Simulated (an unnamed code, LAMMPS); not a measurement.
# Ionic liquid ethylpyridinium methanesulfonate with water at 300 K (87 atoms): cost and accuracy of settings, part 2 of 4

Aim: see how far forces, energy, pressure and gap of ionic liquid ethylpyridinium methanesulfonate with water at 300 K (87 atoms) move when the settings change, and what each change costs. A setting counts as converged where the r.m.s. difference of forces stays under 1 % of the r.m.s. force.

unnamed code; Kohn-Sham DFT, PBE+D4, PAW (set soft_2), plane waves.

The cell: 24 C, 3 N, 45 H, 3 S and 12 O. The network of contacts between molecules at the start is that of the classical potential that made the cell. The density was typed from a rule of thumb and may lie off the real one at this temperature. Only the Γ point is sampled, in a cell whose shortest periodic width is 10 Å.

So far. Step 3 (Plane-wave single point): The r.m.s. force component of 0.83 eV/Å and the pressure of 1.9 GPa set the scale for the differences below.

## Step 4: Dispersion D3(BJ)

One dispersion term is swapped for another; the reference holds D4. Such a term doesn't depend on the density, so the levels stay.

This step: Kohn-Sham DFT, PBE+D3(BJ), PAW (set soft_2), plane waves (unnamed code).

Input file input.yaml:

```yaml
crystal:
  lattice:
    - [9.74801, 0.0, 0.0]
    - [0.0, 9.74801, 0.0]
    - [0.0, 0.0, 9.74801]
  atoms:
    [... the 87 atom lines of step 3 ...]
kpoints:
  mp_grid: { grid: [1, 1, 1] }
hamiltonian:
  xc: pbe
  dispersion: d3bj
scf:
  occupations: { method: fixed }
output:
  forces: true
  stress: true
  populations: intrinsic
  dos:
    method: { smearing: { sigma: 0.1 } }
    de: 0.1
    projected: { site_lists: { C: [C], H: [H], "N": ["N"], O: [O], S: [S] } }
  eigenvalues: true
```

Run with:

```sh
$ dft run input.yaml --threads 4 --pin off --max-ram 8192MiB --backend cpu --events-out ev --progress --plain --runs-dir out
```

Numbers of over 12 decimals in the logs are rounded to 6 here.

The program printed:

```text
[...]
Crystal: 87 atoms, lattice volume = 926.292 Å³
Basis set: ecut = 420 eV, 18037 PW (Γ), exchange–correlation on 144×144×144 points (8 copies of the dense FFT grid, shifted against one another)
Bands: 210, of which v1, the nominal top of the filled ones, is band 123 counted from 1 (122 counted from 0)
Symmetry: 1 space group operations
[...]
k-points: 1
[...]
SCF iter   1: F=—  HF=-17408.028167 eV  |F-HF|=—  |Δ(HF+E_count)|=         —  Δρ=6.10e-3  dr2=7.98e-1  ethr=1.77e-3  ⟨swp⟩=4.0  Hψ=794  notcnv=0  defer=85
[...]
SCF iter   9: F=—  HF=-17407.723587 eV  |F-HF|=—  |Δ(HF+E_count)|=   8.35e-7  Δρ=6.45e-6  dr2=3.66e-7  ethr=1.01e-9  ⟨swp⟩=2.0  Hψ=250  notcnv=0  defer=81
SCF iter  10: F=-17407.723587 eV  HF=-17407.723587 eV  |F-HF|=3.26e-9  |Δ(HF+E_count)|=   9.67e-8  Δρ=2.50e-6  dr2=5.23e-8  ethr=4.07e-11  ⟨swp⟩=17.0  Hψ=1540  notcnv=0
SCF 1 converged in 10 iterations: F = -17407.723587 eV  dr2 = 5.23e-8
[...]
SCF converged after 10 iterations
Free energy (F): -17407.723587 eV
[...]
Internal energy: -17407.723587 eV  (E = F + TS)
E sigma→0 (E₀):  -17407.723587 eV
Fermi energy:    0.125717 eV
[...]
Σ components = -17407.723587   (vs F -17407.723587, Δ=0.00e0)
--- Forces (eV/Å), atoms counted from 1 ---
  atom   1  C      0.43069186     2.33626661    -1.05904709
  atom   2  C      0.17570368    -0.04609864    -0.88219919
  atom   3  N      2.05031195    -0.42631901     0.82986652
  atom   4  C     -1.59951241    -0.56883156    -0.12459984
[...]
atom  87  H     -0.28579136    -0.90592558    -0.28154246
  max |Σ_I F_I| component: 6.59e-5 eV/Å
--- Stress (GPa, compression-positive) ---
        1.555148       0.117837       0.300624
        0.117838       2.404180       0.315137
        0.300624       0.315137       1.794953
  P = ⅓ Tr σ = 1.9181 GPa (19.181 kbar)
--- Band table (eV) ---
[...]
--- intrinsic populations: 87 sites ---
  site symbol       q [e]
     0      C      4.5440
     1      C      4.1921
     2      N      4.9403
[...]
86      H      0.6264
  spilling = 0.000000 (of n_electrons = 246.000000)
```

Elapsed: 3.9 s, on 4 threads of Intel Xeon 6975P-C (Granite Rapids), shared host; peak memory 1.1 GiB; 13 s of CPU time.

Forces differ from the reference by 7.4 meV/Å r.m.s., 0.89 % of their size; the pressure by -0.031 GPa.

## Step 5: Charge +1 (smearing 0.025 eV, spin polarised)

One electron is taken out with the atoms held, which probes the frontier levels; spin is allowed. Besides, the occupations change to fermi-dirac smearing of 0.025 eV.

This step: Kohn-Sham DFT, PBE+D4, PAW (set soft_2), plane waves (unnamed code).

input.yaml, the sections that differ from step 4:

```yaml
total_charge: 1
hamiltonian:
  xc: pbe
  dispersion: d4
scf:
  occupations: { method: fermi_dirac, width: 0.025 }
  lower_state_search: "off"
output:
  forces: true
  stress: true
  populations: intrinsic
  dos:
    method: { smearing: { sigma: 0.08 } }
    de: 0.1
    projected: { site_lists: { C: [C], H: [H], "N": ["N"], O: [O], S: [S] } }
  eigenvalues: true
  write_density: true
  write_potential: true
  volumetric_format: npy
magnetization:
  spin_polarized: true
# crystal, kpoints: as in step 4
```

The program printed:

```text
[...]
Crystal: 87 atoms, lattice volume = 926.292 Å³
Basis set: ecut = 420 eV, 18037 PW (Γ), exchange–correlation on 144×144×144 points (8 copies of the dense FFT grid, shifted against one another)
Bands: 210, of which v1, the nominal top of the filled ones, is band 123 counted from 1 (122 counted from 0)
Symmetry: 1 space group operations
[...]
k-points: 1
[...]
SCF iter   1: F=—  HF=-17461.018390 eV  |F-HF|=—  |Δ(HF+E_count)|=         —  Δρ=6.26e-2 (↑6.26e-2 ↓6.26e-2)  dr2=2.15e2  dr2_m=0.00e0  M=0.000 μB ∫|m|=0.000 μB  β_m=0.30  ethr=3.10e-3  ⟨swp⟩=5.0  Hψ=894  notcnv=0  defer=61
[...]
spin=Collinear: Resta preconditioning applied to the charge; magnetization (m = ρ↑ − ρ↓) channel mixes plain (no charge-response kernel on spin).
SCF iter   2: F=—  HF=-17426.211265 eV  |F-HF|=—  |Δ(HF+E_count)|=    3.48e1  Δρ=4.02e-2 (↑4.02e-2 ↓4.02e-2)  dr2=5.75e1  dr2_m=0.00e0  M=0.000 μB ∫|m|=0.000 μB  β_m=0.38  ethr=3.10e-3  ⟨swp⟩=3.0  Hψ=369  notcnv=0  defer=79
SCF iter   3: F=—  HF=-17411.801010 eV  |F-HF|=—  |Δ(HF+E_count)|=    1.44e1  Δρ=2.35e-2 (↑2.35e-2 ↓2.35e-2)  dr2=1.93e1  dr2_m=0.00e0  M=0.000 μB ∫|m|=0.000 μB  β_m=0.46  ethr=3.10e-3  ⟨swp⟩=2.0  Hψ=370  notcnv=0  defer=81
[...]
SCF iter  32: F=—  HF=-17407.045467 eV  |F-HF|=—  |Δ(HF+E_count)|=   3.70e-8  Δρ=4.10e-6 (↑1.62e-6 ↓4.10e-6)  dr2=2.77e-7  dr2_m=4.69e-8  M=0.998 μB ∫|m|=1.121 μB  β_m=0.25  ethr=4.05e-10  ⟨swp⟩=2.0  Hψ=315  notcnv=0  defer=162
SCF iter  33: F=-17407.045467 eV  HF=-17407.045467 eV  |F-HF|=2.34e-9  |Δ(HF+E_count)|=   5.16e-9  Δρ=1.58e-6 (↑1.07e-6 ↓1.58e-6)  dr2=1.89e-8  dr2_m=1.14e-8  M=0.998 μB ∫|m|=1.121 μB  ethr=4.08e-11  ⟨swp⟩=20.0  Hψ=3836  notcnv=0
SCF 1 converged in 33 iterations: F = -17407.045467 eV  dr2 = 1.89e-8
[...]
SCF converged after 33 iterations
Magnetization: 0.9975 μB (122.9988 up, 122.0012 down)
Absolute magnetization: 1.1212 μB (∫|ρ↑−ρ↓|, with the PAW one-centre terms)
[...]
Per-site moments (μB) at R_I (Å): [(-2.0861842030469e-6, 0.425723), (-2.511615220026332e-5, 0.451640), (-7.2562454276322e-5, 0.547532), (0.000100984, 0.431932), (0.000139031, 0.453092), [...]
Free energy (F): -17407.045467 eV
[...]
Internal energy: -17407.001293 eV  (E = F + TS)
E sigma→0 (E₀):  -17407.023380 eV
Entropy (-TS):   -0.044174 eV (-0.508 meV/atom)
Fermi energy:    -0.665487 eV
[...]
Σ components = -17407.045467   (vs F -17407.045467, Δ=0.00e0)
--- Forces (eV/Å), atoms counted from 1 ---
  atom   1  C      0.42384874     2.33119686    -1.02295303
  atom   2  C      0.16503085    -0.00519462    -0.90545901
  atom   3  N      2.06022780    -0.42722569     0.84254532
  atom   4  C     -1.62202487    -0.51758343    -0.17601802
[...]
atom  87  H     -0.23156079    -0.97955071    -0.27529128
  max |Σ_I F_I| component: 5.95e-5 eV/Å
--- Stress (GPa, compression-positive) ---
        2.002028       0.033538       0.285831
        0.033539       2.845488       0.299397
        0.285830       0.299396       2.256052
  P = ⅓ Tr σ = 2.3679 GPa (23.679 kbar)
--- Band table (eV) ---
[...]
--- intrinsic populations: 87 sites ---
  site symbol       q [e]    m [muB]
     0      C      4.5385    -0.0000
     1      C      4.1909    -0.0001
     2      N      4.9400    -0.0002
[...]
86      H      0.6231    -0.0013
  spilling = 0.000000 (of n_electrons = 245.000000)
```

Elapsed: 12 s, on 4 threads; peak memory 1.5 GiB; 45 s of CPU time.

The program notes that spin was on with no starting moments.

Keys that differ from the reference: magnetization.spin_polarized = true, scf.lower_state_search = "off", scf.occupations.method = "fermi_dirac", scf.occupations.width = 0.025 and total_charge = 1.

Forces differ from the reference by 97 meV/Å r.m.s., 12 % of their size. It took 12 s and 33 cycles; the reference's time can't be set against it, since the two runs asked for unlike analyses. The charged cell sits on a uniform background, and 3 levels, counted over both spins, are partly filled, with a moment of 1.00 μB; smearing, self-interaction or a start without moments can each leave the charge so.

The run gave:

```
free energy                             : -17407.0455 eV
free energy per atom                    : -200.0810 eV/atom
SCF cycles                              : 33
pressure                                : 2.368 GPa
r.m.s. force component                  : 0.8361 eV/Å
longest force                           : 3.435 eV/Å
Fermi energy                            : -0.6655 eV
levels partly filled by over 2 per cent : 3
total moment                            : 0.9975 μB
absolute moment                         : 1.121 μB
```

Length of the force by element and coordination:

```csv
element,coordination,atoms,mean length of the force (eV/Å),spread,least,most
C,all,24,1.56,0.586,0.668,2.73
C,3,15,1.48,0.505,0.668,2.73
C,4,9,1.68,0.684,0.676,2.73
H,all,45,0.995,0.505,0.235,2.50
N,all,3,1.67,0.756,0.607,2.27
O,all,12,1.36,0.925,0.280,3.09
O,1,9,1.66,0.880,0.599,3.09
O,2,3,0.455,0.129,0.280,0.590
S,all,3,2.26,0.836,1.56,3.44
```

Intrinsic-atomic-orbital charges by element and coordination:

```csv
element,coordination,atoms,mean charge (e),spread,least,most
C,all,24,-0.243,0.249,-0.801,0.0238
C,3,15,-0.0894,0.063,-0.175,0.0238
C,4,9,-0.500,0.230,-0.801,-0.191
H,all,45,0.225,0.0605,0.174,0.377
N,all,3,0.0572,0.0057,0.0492,0.0623
O,all,12,-0.870,0.0448,-0.923,-0.790
O,1,9,-0.894,0.0191,-0.923,-0.870
O,2,3,-0.798,0.0117,-0.815,-0.790
S,all,3,2.33,0.03,2.30,2.37
```

Magnetic moments by element and coordination:

```csv
element,coordination,atoms,mean moment (μB),spread,least,most
C,all,24,1.0e-4,2.0e-4,-5.0e-4,5.0e-4
C,3,15,1.0e-4,1.0e-4,-1.0e-4,5.0e-4
C,4,9,0,2.0e-4,-5.0e-4,2.0e-4
H,all,45,0,1.0e-4,-3.0e-4,1.0e-4
N,all,3,1.0e-4,1.0e-4,-1.0e-4,2.0e-4
O,all,12,0.0533,0.0325,0.0173,0.104
O,1,9,0.0643,0.0304,0.026,0.104
O,2,3,0.0205,0.0039,0.0173,0.026
S,all,3,-0.0034,0.0016,-0.0055,-0.0015
```

States in the cell by windows of 1 eV, zero at the Fermi level; the larger projections on atomic orbitals stand beside the total:

```csv
from (eV),to (eV),total up,total down,C p,O p,H s,N p,C s
-14,-13,3.0,3.0,0.6,0.0,1.3,0.6,3.4
-13,-12,2.9,2.9,0.1,0.1,1.3,0.0,2.5
-12,-11,0.8,0.8,0.6,0.0,0.2,0.3,0.5
-11,-10,5.3,5.3,3.8,0.0,1.5,1.4,3.5
-10,-9,3.0,3.0,2.1,0.0,1.4,0.6,1.7
-9,-8,2.8,2.3,0.6,1.5,0.8,0.0,0.3
-8,-7,5.4,5.9,6.3,0.5,1.9,0.8,1.0
-7,-6,8.2,8.2,5.8,3.5,3.5,1.4,1.0
-6,-5,16.2,16.1,12.1,7.3,4.8,2.2,0.6
-5,-4,7.0,6.9,6.9,2.6,3.3,0.2,0.1
-4,-3,13.8,13.6,16.5,2.6,6.7,0.8,0.2
-3,-2,11.3,11.3,6.8,10.7,3.5,0.6,0.1
-2,-1,12.6,12.0,8.7,13.1,0.9,0.9,0.1
-1,0,9.6,10.2,2.0,16.8,0.3,0.0,0.1
0,1,0.0,0.5,0.0,0.5,0.0,0.0,0.0
1,2,0.0,0.0,0.0,0.0,0.0,0.0,0.0
2,3,1.9,1.9,2.8,0.0,0.1,0.9,0.0
3,4,3.5,3.5,6.1,0.0,0.1,0.5,0.0
4,5,0.6,0.6,1.0,0.0,0.0,0.0,0.0
```

The curve was stored every 0.10 eV, coarse against its broadening of 0.08 eV, so these counts are rough.

Between -23 and -14 eV lie 42 more states.

The levels nearest the highest filled one (over half full), pooled over k-points and spins:

```csv
level less the highest filled one (eV),occupation
-0.166,0.999
-0.166,0.999
-0.107,0.988
-0.0545,0.907
-0.0062,0.585
0,0.524
2.90,0
2.90,0
2.95,0
2.95,0
3.32,0
3.32,0
```

Spin density in the ab plane at fractional z = 0.374, with atoms of C and H and S and O within 0.2 Å of it.

Ten even steps from '0' (-0.002 e/Å³) to '9' (0.062 e/Å³), each cell a mean:
```
000000000000000000000000000
000000000000000000000000000
000000000000000000000000000
000000000000000000000000000
000000000000000000000000000
000000000000000000000000000
000000000000000000000000000
000000000000000000000000000
000000000000000000000000000
000000000000000000000000000
000000000000000000000000000
000000000000000000000000000
000000000000000000000000000
000000000000000000000000001
000000100000000000000000011
000002520000000000000000000
000002420000000000000000000
000000000000000000000000000
000000000000100000000000000
000000000026520000000000000
000000000049410000000000000
000000000011000000000000000
000000000000000000000000000
000000000000000000000000000
```
Columns run along a (9.7 Å), rows up along b (9.7 Å). Atoms in or near the plane, at fractional coordinates: C at (0.56, 0.49), H at (0.77, 0.46), H at (0.68, 0.31), H at (0.74, 0.86), C at (0.03, 0.16), S at (0.08, 0.33), H at (0.25, 0.73), H at (0.09, 0.84), O at (0.43, 0.16), H at (0.36, 0.23).

Electrostatic potential energy in the ab plane at fractional z = 0.374, with atoms of C and H and S and O within 0.2 Å of it. With pseudopotentials it is smooth inside the atoms' cores, unlike the true potential.

Ten even steps from '_' (-39 eV) to '@' (6 eV), each cell a mean:
```
@@@@@@@@@@@@@@@@@@@@@@@@@@@@@@@@@@@@@@@@@@@@@@@@@@@@@@
@@@@@@@@@@@@@@@@@@@@@@@@@@@@@@@@@@@@%%%%%%@@@@@@@@@@@@
@@%%##%%@@@@@@@@@@@@@@@@@@@@@@@@@@@@%%++--%%@@@@@@@@@@
@@**__--##%%@@@@@@@@@@@@@@@@@@@@@@@@%%++::##@@@@@@@@@@
@@%%==--::==##@@@@@@@@@@@@@@@@@@@@@@@@%%%%@@@@@@@@@@@@
@@@@%%==__..++**%%@@@@@@@@@@@@@@@@@@@@@@@@@@@@@@@@@@@@
@@@@@@##++++::--%%@@@@@@@@@@@@@@@@@@@@@@@@@@@@@@@@@@@@
@@@@@@@@%%%%%%%%@@@@@@@@@@@@@@@@@@@@@@@@@@@@@@@@@@@@@@
@@@@@@@@@@@@@@@@@@@@@@@@@@@@@@@@@@@@@@@@@@@@@@@@@@@@@@
@@@@@@@@@@@@@@@@@@@@@@@@@@@@%%%%%%@@@@@@@@@@@@@@@@@@@@
@@@@@@@@@@@@@@@@@@@@@@@@@@%%**==**%%@@@@@@@@@@@@@@@@@@
@@@@@@@@@@@@@@@@@@@@@@@@@@**..__..##%%%%####@@@@@@@@@@
@@@@@@@@@@@@@@@@@@@@@@@@%%**..__..**####::..%%@@@@@@@@
%%##**##%%@@@@@@@@@@@@@@%%%%**==****==++++++%%@@@@@@@@
++::__::++##%%@@@@@@@@@@@@@@@@%%%%##++**%%@@@@@@@@@@##
--__..__::----##@@@@@@@@@@@@@@@@@@##++##@@@@@@@@@@@@##
--__..__::====##@@@@@@@@@@@@@@@@@@**..++@@@@@@@@@@@@%%
**--::--**%%%%@@%%**++%%@@@@@@@@@@%%##%%@@@@@@@@@@@@%%
==--**##%%@@@@@@%%--::==++%%@@@@@@@@@@@@@@@@@@@@@@%%##
____--%%@@@@@@@@@@##::____==@@@@@@@@@@@@@@@@@@@@%%##==
____--%%@@@@@@@@@@@@--____==@@@@@@@@@@@@@@@@@@@@%%##==
++++##@@@@@@@@@@@@@@##==++%%@@@@@@@@@@@@@@@@@@@@@@@@%%
@@@@@@@@@@@@@@@@@@@@####%%@@@@@@@@@@@@@@@@@@@@@@@@@@@@
@@@@@@@@@@@@@@@@@@@@@@@@@@@@@@@@@@@@@@@@@@@@@@@@@@@@@@
```
Columns run along a (9.7 Å; values clipped at the 3rd and 97th percentile), rows up along b (9.7 Å). Atoms in or near the plane, at fractional coordinates: C at (0.56, 0.49), H at (0.77, 0.46), H at (0.68, 0.31), H at (0.74, 0.86), C at (0.03, 0.16), S at (0.08, 0.33), H at (0.25, 0.73), H at (0.09, 0.84), O at (0.43, 0.16), H at (0.36, 0.23).

## Step 6: Cutoff 600 eV

The basis is enlarged, to see how much basis error the reference still holds. It goes from 420 to 600 eV.

input.yaml, the sections that differ from step 5:

```yaml
scf:
  occupations: { method: fixed }
output:
  forces: true
  stress: true
  populations: true
  dos:
    method: { smearing: { sigma: 0.1 } }
    de: 0.1
    projected: { site_lists: { C: [C], H: [H], "N": ["N"], O: [O], S: [S] } }
  eigenvalues: true
basis:
  ecutwfc: "600 eV"
# crystal, kpoints, hamiltonian: as in step 5
# total_charge: removed
# magnetization: removed
```

The program printed:

```text
[...]
Crystal: 87 atoms, lattice volume = 926.292 Å³
Basis set: ecut = 600 eV, 31103 PW (Γ), exchange–correlation on 160×160×160 points (8 copies of the dense FFT grid, shifted against one another)
Bands: 210, of which v1, the nominal top of the filled ones, is band 123 counted from 1 (122 counted from 0)
Symmetry: 1 space group operations
[...]
k-points: 1
[...]
SCF iter   1: F=—  HF=-17408.117362 eV  |F-HF|=—  |Δ(HF+E_count)|=         —  Δρ=6.25e-3  dr2=8.01e-1  ethr=1.77e-3  ⟨swp⟩=4.0  Hψ=794  notcnv=0  defer=85
[...]
SCF iter   9: F=—  HF=-17407.811703 eV  |F-HF|=—  |Δ(HF+E_count)|=   6.31e-7  Δρ=6.21e-6  dr2=3.40e-7  ethr=1.05e-9  ⟨swp⟩=2.0  Hψ=250  notcnv=0  defer=81
SCF iter  10: F=-17407.811703 eV  HF=-17407.811703 eV  |F-HF|=8.04e-10  |Δ(HF+E_count)|=   9.83e-8  Δρ=2.38e-6  dr2=4.92e-8  ethr=4.07e-11  ⟨swp⟩=17.0  Hψ=1542  notcnv=0
SCF 1 converged in 10 iterations: F = -17407.811703 eV  dr2 = 4.92e-8
[...]
SCF converged after 10 iterations
Free energy (F): -17407.811703 eV
[...]
Internal energy: -17407.811703 eV  (E = F + TS)
E sigma→0 (E₀):  -17407.811703 eV
Fermi energy:    0.125318 eV
[...]
Σ components = -17407.811703   (vs F -17407.811703, Δ=0.00e0)
--- Forces (eV/Å), atoms counted from 1 ---
  atom   1  C      0.42635041     2.33694290    -1.06445236
  atom   2  C      0.17776880    -0.03233731    -0.87109496
  atom   3  N      2.04920745    -0.41392942     0.82783437
  atom   4  C     -1.62333119    -0.55039616    -0.13214731
[...]
atom  87  H     -0.28315918    -0.92850068    -0.27666735
  max |Σ_I F_I| component: 9.26e-5 eV/Å
--- Stress (GPa, compression-positive) ---
        1.555867       0.101565       0.277444
        0.101566       2.407820       0.331800
        0.277443       0.331800       1.819388
  P = ⅓ Tr σ = 1.9277 GPa (19.277 kbar)
--- Band table (eV) ---
[...]
--- Löwdin populations: 87 sites ---
  site symbol       q [e]
     0      C      4.4751
     1      C      4.1338
     2      N      4.8916
[...]
86      H      0.6189
  spilling = 0.016926 (of n_electrons = 246.000000)
```

It took 6.7 s on 4 threads; peak memory 1.5 GiB; 24 s of CPU time.

Forces differ from the reference by 5.1 meV/Å r.m.s., 0.62 % of their size, within a tolerance of 1 %; the energy by -3.5 meV/atom and the pressure by -0.021 GPa.

(Part 2 of 4 ends here.)

[Logs are printed without paths, hosts, clocks, repeated set-up lines and the standing remarks that a program may print on its own settings, such as how far it seeks lower states.]

[Hosts, paths, dates, database ids (printed as entryN), source tags and the programs' standing remarks are cut or masked in the printed files.]
